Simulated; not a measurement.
**AlN (2H polytype, cell built by hand): band edges, effective masses and transport**

Wanted: the gap, valleys, effective masses and constant-relaxation-time transport of AlN (2H polytype, cell built by hand).

Program: an electronic-structure code. Level of theory: DFT r2SCAN, scalar-relativistic, plane waves, PAW; PAW set soft_1. Results are calculated unless marked as measured.

## Step 1: The structure

Symmetry: P6_3mc, No. 186, hexagonal system. The conventional cell has a = 3.112 Å, b = 3.112 Å, c = 5.082 Å, α = 90.00°, β = 90.00°, γ = 120.00°. Nearest to Al lie 4 N at 1.91 Å. Nearest to N lie 4 Al at 1.91 Å. Farther neighbours and most contacts between anions are not listed.

## Step 2: A first look on a coarse mesh

A coarse mesh with broad smearing shows cheaply whether there is a gap and how far the cell is from rest. The later settings follow from it.

input.yaml reads:

```yaml
crystal:
  lattice:
    - [3.112, 0.0, 0.0]
    - [-1.556, 2.695071, 0.0]
    - [0.0, 0.0, 5.081875]
  atoms:
    - { symbol: Al, position: [0.333333, 0.666667, 0.0] }
    - { symbol: Al, position: [0.666667, 0.333333, 0.5] }
    - { symbol: "N", position: [0.333333, 0.666667, 0.375] }
    - { symbol: "N", position: [0.666667, 0.333333, 0.875] }
kpoints:
  mp_grid: { grid: [6, 6, 4] }
hamiltonian:
  xc: r2scan
  pseudopotentials: { kind: paw, paw: { folder: soft_1 } }
scf:
  occupations: { method: gaussian, width: 0.1 }
output:
  forces: true
  stress: true
  eigenvalues: true
basis:
  ecutwfc: 600.0
```

Command:

```
> dft run input.yaml --threads 4 --pin off --max-ram 9216MiB --backend cpu --events-out ev --progress --plain --runs-dir out
```

Numbers of over 12 decimals in the logs are rounded to 6 here.

The program printed:

```text
Warning: the atoms were moved onto the symmetric positions of the space group found under crystal.symmetry.tolerance 1.0e-5 (fractional; no operation is sought that the atoms, as they stand in a round, miss by more than twice it, and no atom is moved by as much as it), and the run uses the moved positions. Before a round's move an operation carried an atom to 3.11e-6 Å from where it should land, the largest such dist [...]
Engine: dft, x86_64-unknown-linux-gnu
Pseudopotentials: kind: paw
Pseudopotential: Al, paw, valence charge 3, recommended cutoff 500 eV (meta_gga), soft_1/Al.paw
Pseudopotential: N, paw, valence charge 5, recommended cutoff 500 eV (meta_gga), soft_1/N.paw
Functional definition: r2SCAN
  parameter k0 = 0.174
  parameter k1 = 0.065
  parameter a1 = 4.9479
  exchange = r2scan_x(k0 = k0, k1 = k1, a1 = a1)
  correlation = r2scan_c
Crystal: 4 atoms, lattice volume = 42.622 Å³
Basis set: ecut = 600 eV, 1389 PW (Γ), exchange–correlation on 100×100×180 points (64 copies of the dense FFT grid, shifted against one another)
Bands: 12, of which v1, the nominal top of the filled ones, is band 8 counted from 1 (7 counted from 0)
Symmetry: 12 space group operations
Space group: P63mc (ITA 186), of the structure as read, at distance tolerance 3.5e-5 Å
k-points: 21 of 144 (time reversal used)
Non-local potential: Al, projectors of the file, l = 0: 2, l = 1: 2, l = 2: 1
Non-local potential: N, projectors of the file, l = 0: 2, l = 1: 2, l = 2: 1
PAW form: soft (Blöchl's): semilocal exchange-correlation on the pseudo side does not see the compensation charge
PAW frozen core: Al, regenerated for the run's functional (the file was generated under x = pbe(κ = 0.804, μ = 0.219515), c = pbe(β = 0.066725))
PAW frozen core: N, regenerated for the run's functional (the file was generated under x = pbe(κ = 0.804, μ = 0.219515), c = pbe(β = 0.066725))
PAW one-centre angular grid: Al, 302 points (default); XC on 160 Gauss nodes
PAW one-centre angular grid: N, 302 points (default); XC on 160 Gauss nodes
Initial density: superposition of atomic densities (chi_scale 0.1, normalization cell, long waves kept (reshape's long-wave potential 0.00 eV rms))
Initial wavefunctions: pseudopotential atomic-orbital guess
Functional: x = r2scan, c = r2scan; τ floored in thin density (d = 2e-4 eV/Å³)
SCF iter   1: F=—  HF=-1858.937049 eV  |F-HF|=—  |Δ(HF+E_count)|=         —  Δρ=1.31e-1  dr2=9.16e0  dr2_τ=1.04e0  ethr=3.10e-3  ⟨swp⟩=5.5  Hψ=1556  notcnv=0
preconditioner: auto → none  [insulator: Δε(μ)=5.562 eV  Ē_g=14.992 eV  σ=0.100 eV  W_gap=1.00  n_scr=2 (ndim 8)  ℏωp=22.8 eV  f_vac=0.000  D(μ)=0.00/eV (n_scr^D=0)  ε∞_Penn≈3.3]
SCF iter   2: F=—  HF=-1857.003873 eV  |F-HF|=—  |Δ(HF+E_count)|=    1.93e0  Δρ=6.49e-2  dr2=9.05e-1  dr2_τ=4.06e-1  ethr=3.10e-3  ⟨swp⟩=3.3  Hψ=822  notcnv=0
SCF iter   3: F=—  HF=-1856.938430 eV  |F-HF|=—  |Δ(HF+E_count)|=   6.54e-2  Δρ=2.37e-2  dr2=1.29e-1  dr2_τ=7.21e-3  ethr=3.10e-3  ⟨swp⟩=2.4  Hψ=585  notcnv=0
SCF iter   4: F=—  HF=-1856.946957 eV  |F-HF|=—  |Δ(HF+E_count)|=   8.53e-3  Δρ=1.49e-3  dr2=8.74e-4  dr2_τ=4.42e-5  ethr=8.06e-4  ⟨swp⟩=2.8  Hψ=491  notcnv=0
SCF iter   5: F=—  HF=-1856.946875 eV  |F-HF|=—  |Δ(HF+E_count)|=   8.21e-5  Δρ=3.77e-4  dr2=6.13e-5  dr2_τ=1.74e-6  ethr=5.46e-6  ⟨swp⟩=2.4  Hψ=427  notcnv=0
SCF iter   6: F=—  HF=-1856.946862 eV  |F-HF|=—  |Δ(HF+E_count)|=   1.35e-5  Δρ=1.36e-5  dr2=2.98e-8  dr2_τ=1.26e-8  ethr=6.25e-10  ⟨swp⟩=4.7  Hψ=1594  notcnv=0
SCF iter   7: F=-1856.946862 eV  HF=-1856.946862 eV  |F-HF|=3.00e-9  |Δ(HF+E_count)|=   8.19e-8  Δρ=3.15e-6  dr2=1.33e-9  dr2_τ=3.19e-10  ethr=1.87e-10  ⟨swp⟩=2.0  Hψ=860  notcnv=0
SCF 1 converged in 7 iterations: F = -1856.946862 eV  dr2 = 1.33e-9
  greatest PAW one-centre occupation: 0.795 electrons in one spin orbital (limit 2), on the N atom at site 3 (counted from 0), in its partial waves of l = 0
SCF converged after 7 iterations
Free energy (F): -1856.946862 eV
Harris-Foulkes:  -1856.946862 eV  (|F-HF|=3.00e-9)
Internal energy: -1856.946862 eV  (E = F + TS)
E sigma→0 (E₀):  -1856.946862 eV
Fermi energy:    8.910624 eV
--- Per-component energies (eV) ---
  E_band       = 19.819688
  E_kinetic    = 313.694503
  E_local      = -425.809278  (includes V_loc(G=0)·N_el)
  E_nonlocal   = 86.701322
  E_hartree    = 158.265226
  E_xc         = -192.031308
  E_vxc        = -235.044857  (∫ρ·V_xc dr)
  E_paw        = -1209.613567  (= ΣΔE_a)
  E_vpaw       = -48.823377  (= ΣTr[D̂ρ^β])
  E_aug_tail   = 0.000035  (compensation charges beyond the density's cutoff)
  E_vtau       = 12.571341  (kinetic-family band-sum trace: ∫τ·v_τ [+ j·A + Jᵃ·Aᵃ] dr)
  E_ewald      = -587.974450
  E_core_change = -0.179346  (= ΣΔE_core)
  E_smearing   = -0.000000  (= −TS)
  E_closure    = 0.000000  (closes the sum)
  Σ components = -1856.946862   (vs F -1856.946862, Δ=0.00e0)
--- Forces (eV/Å), atoms counted from 1 ---
  atom   1  Al    -0.00000000    -0.00000000    -0.22674757
  atom   2  Al    -0.00000000     0.00000000    -0.22674757
  atom   3  N      0.00000000    -0.00000000     0.22673635
  atom   4  N      0.00000000     0.00000000     0.22673635
  max |Σ_I F_I| component: 2.24e-5 eV/Å
--- Stress (GPa, compression-positive) ---
       -3.499235       0.000000      -0.000000
        0.000000      -3.499235       0.000000
        0.000000      -0.000000      -7.005072
  P = ⅓ Tr σ = -4.6678 GPa (-46.678 kbar)
--- Band table (eV; the first three rows and the last of 21) ---
  k-point 0: bands = [... 4 lower, 5.9231, 6.4990, 6.5272, 6.5272, 11.2926, 14.1385, 17.8885, 18.7290]
  k-point 1: bands = [... 4 lower, 6.0074, 6.0074, 6.4346, 6.4346, 12.2766, 14.1983, 17.5751, 18.6926]
  k-point 2: bands = [... 4 lower, 6.2168, 6.2168, 6.2168, 6.2168, 13.7065, 13.7065, 17.6811, 17.6811]
  k-point 20: bands = [... 4 lower, 2.8542, 2.8542, 5.7529, 5.7529, 14.6000, 14.6000, 15.1031, 15.1031]
```

Run time: 3.2 s. Hardware: 4 threads of Intel Xeon at 2.50GHz (Skylake/Cascade Lake), shared host; peak memory 0.45 GiB.

A gap read on the k-mesh alone can miss the band edges.

This step gave:

| Item | Value |
| --- | --- |
| free energy | -1856.9469 eV |
| pressure | -4.668 GPa |
| energy per atom | -464.2367 eV |
| volume per atom | 10.66 Å³/atom |
| VBM k | 0, 0, 0 |
| CBM k | 0, 0, 0 |
| gap on the ground-state mesh | 4.765 eV |
| direct gap on the ground-state mesh | 4.765 eV |

Force by atom:

```
atom  x (eV/Å)  y (eV/Å)  z (eV/Å)   size
 Al1     0.000     0.000    -0.227  0.227
 Al2     0.000     0.000    -0.227  0.227
  N3     0.000     0.000     0.227  0.227
  N4     0.000     0.000     0.227  0.227
```

The cell starts stretched (-4.7 GPa), and the mesh shows a gap of 4.77 eV.

(Continued in part 2 of 4.)

[Launcher and loader lines and one remark on files are left out of these logs.]

[Logs are printed without paths, hosts, clocks, repeated set-up lines and the standing remarks that a program may print on its own settings, such as how far it seeks lower states.]

[Hosts, paths, dates, database ids (printed as entryN), source tags and the programs' standing remarks are cut or masked in the printed files.]
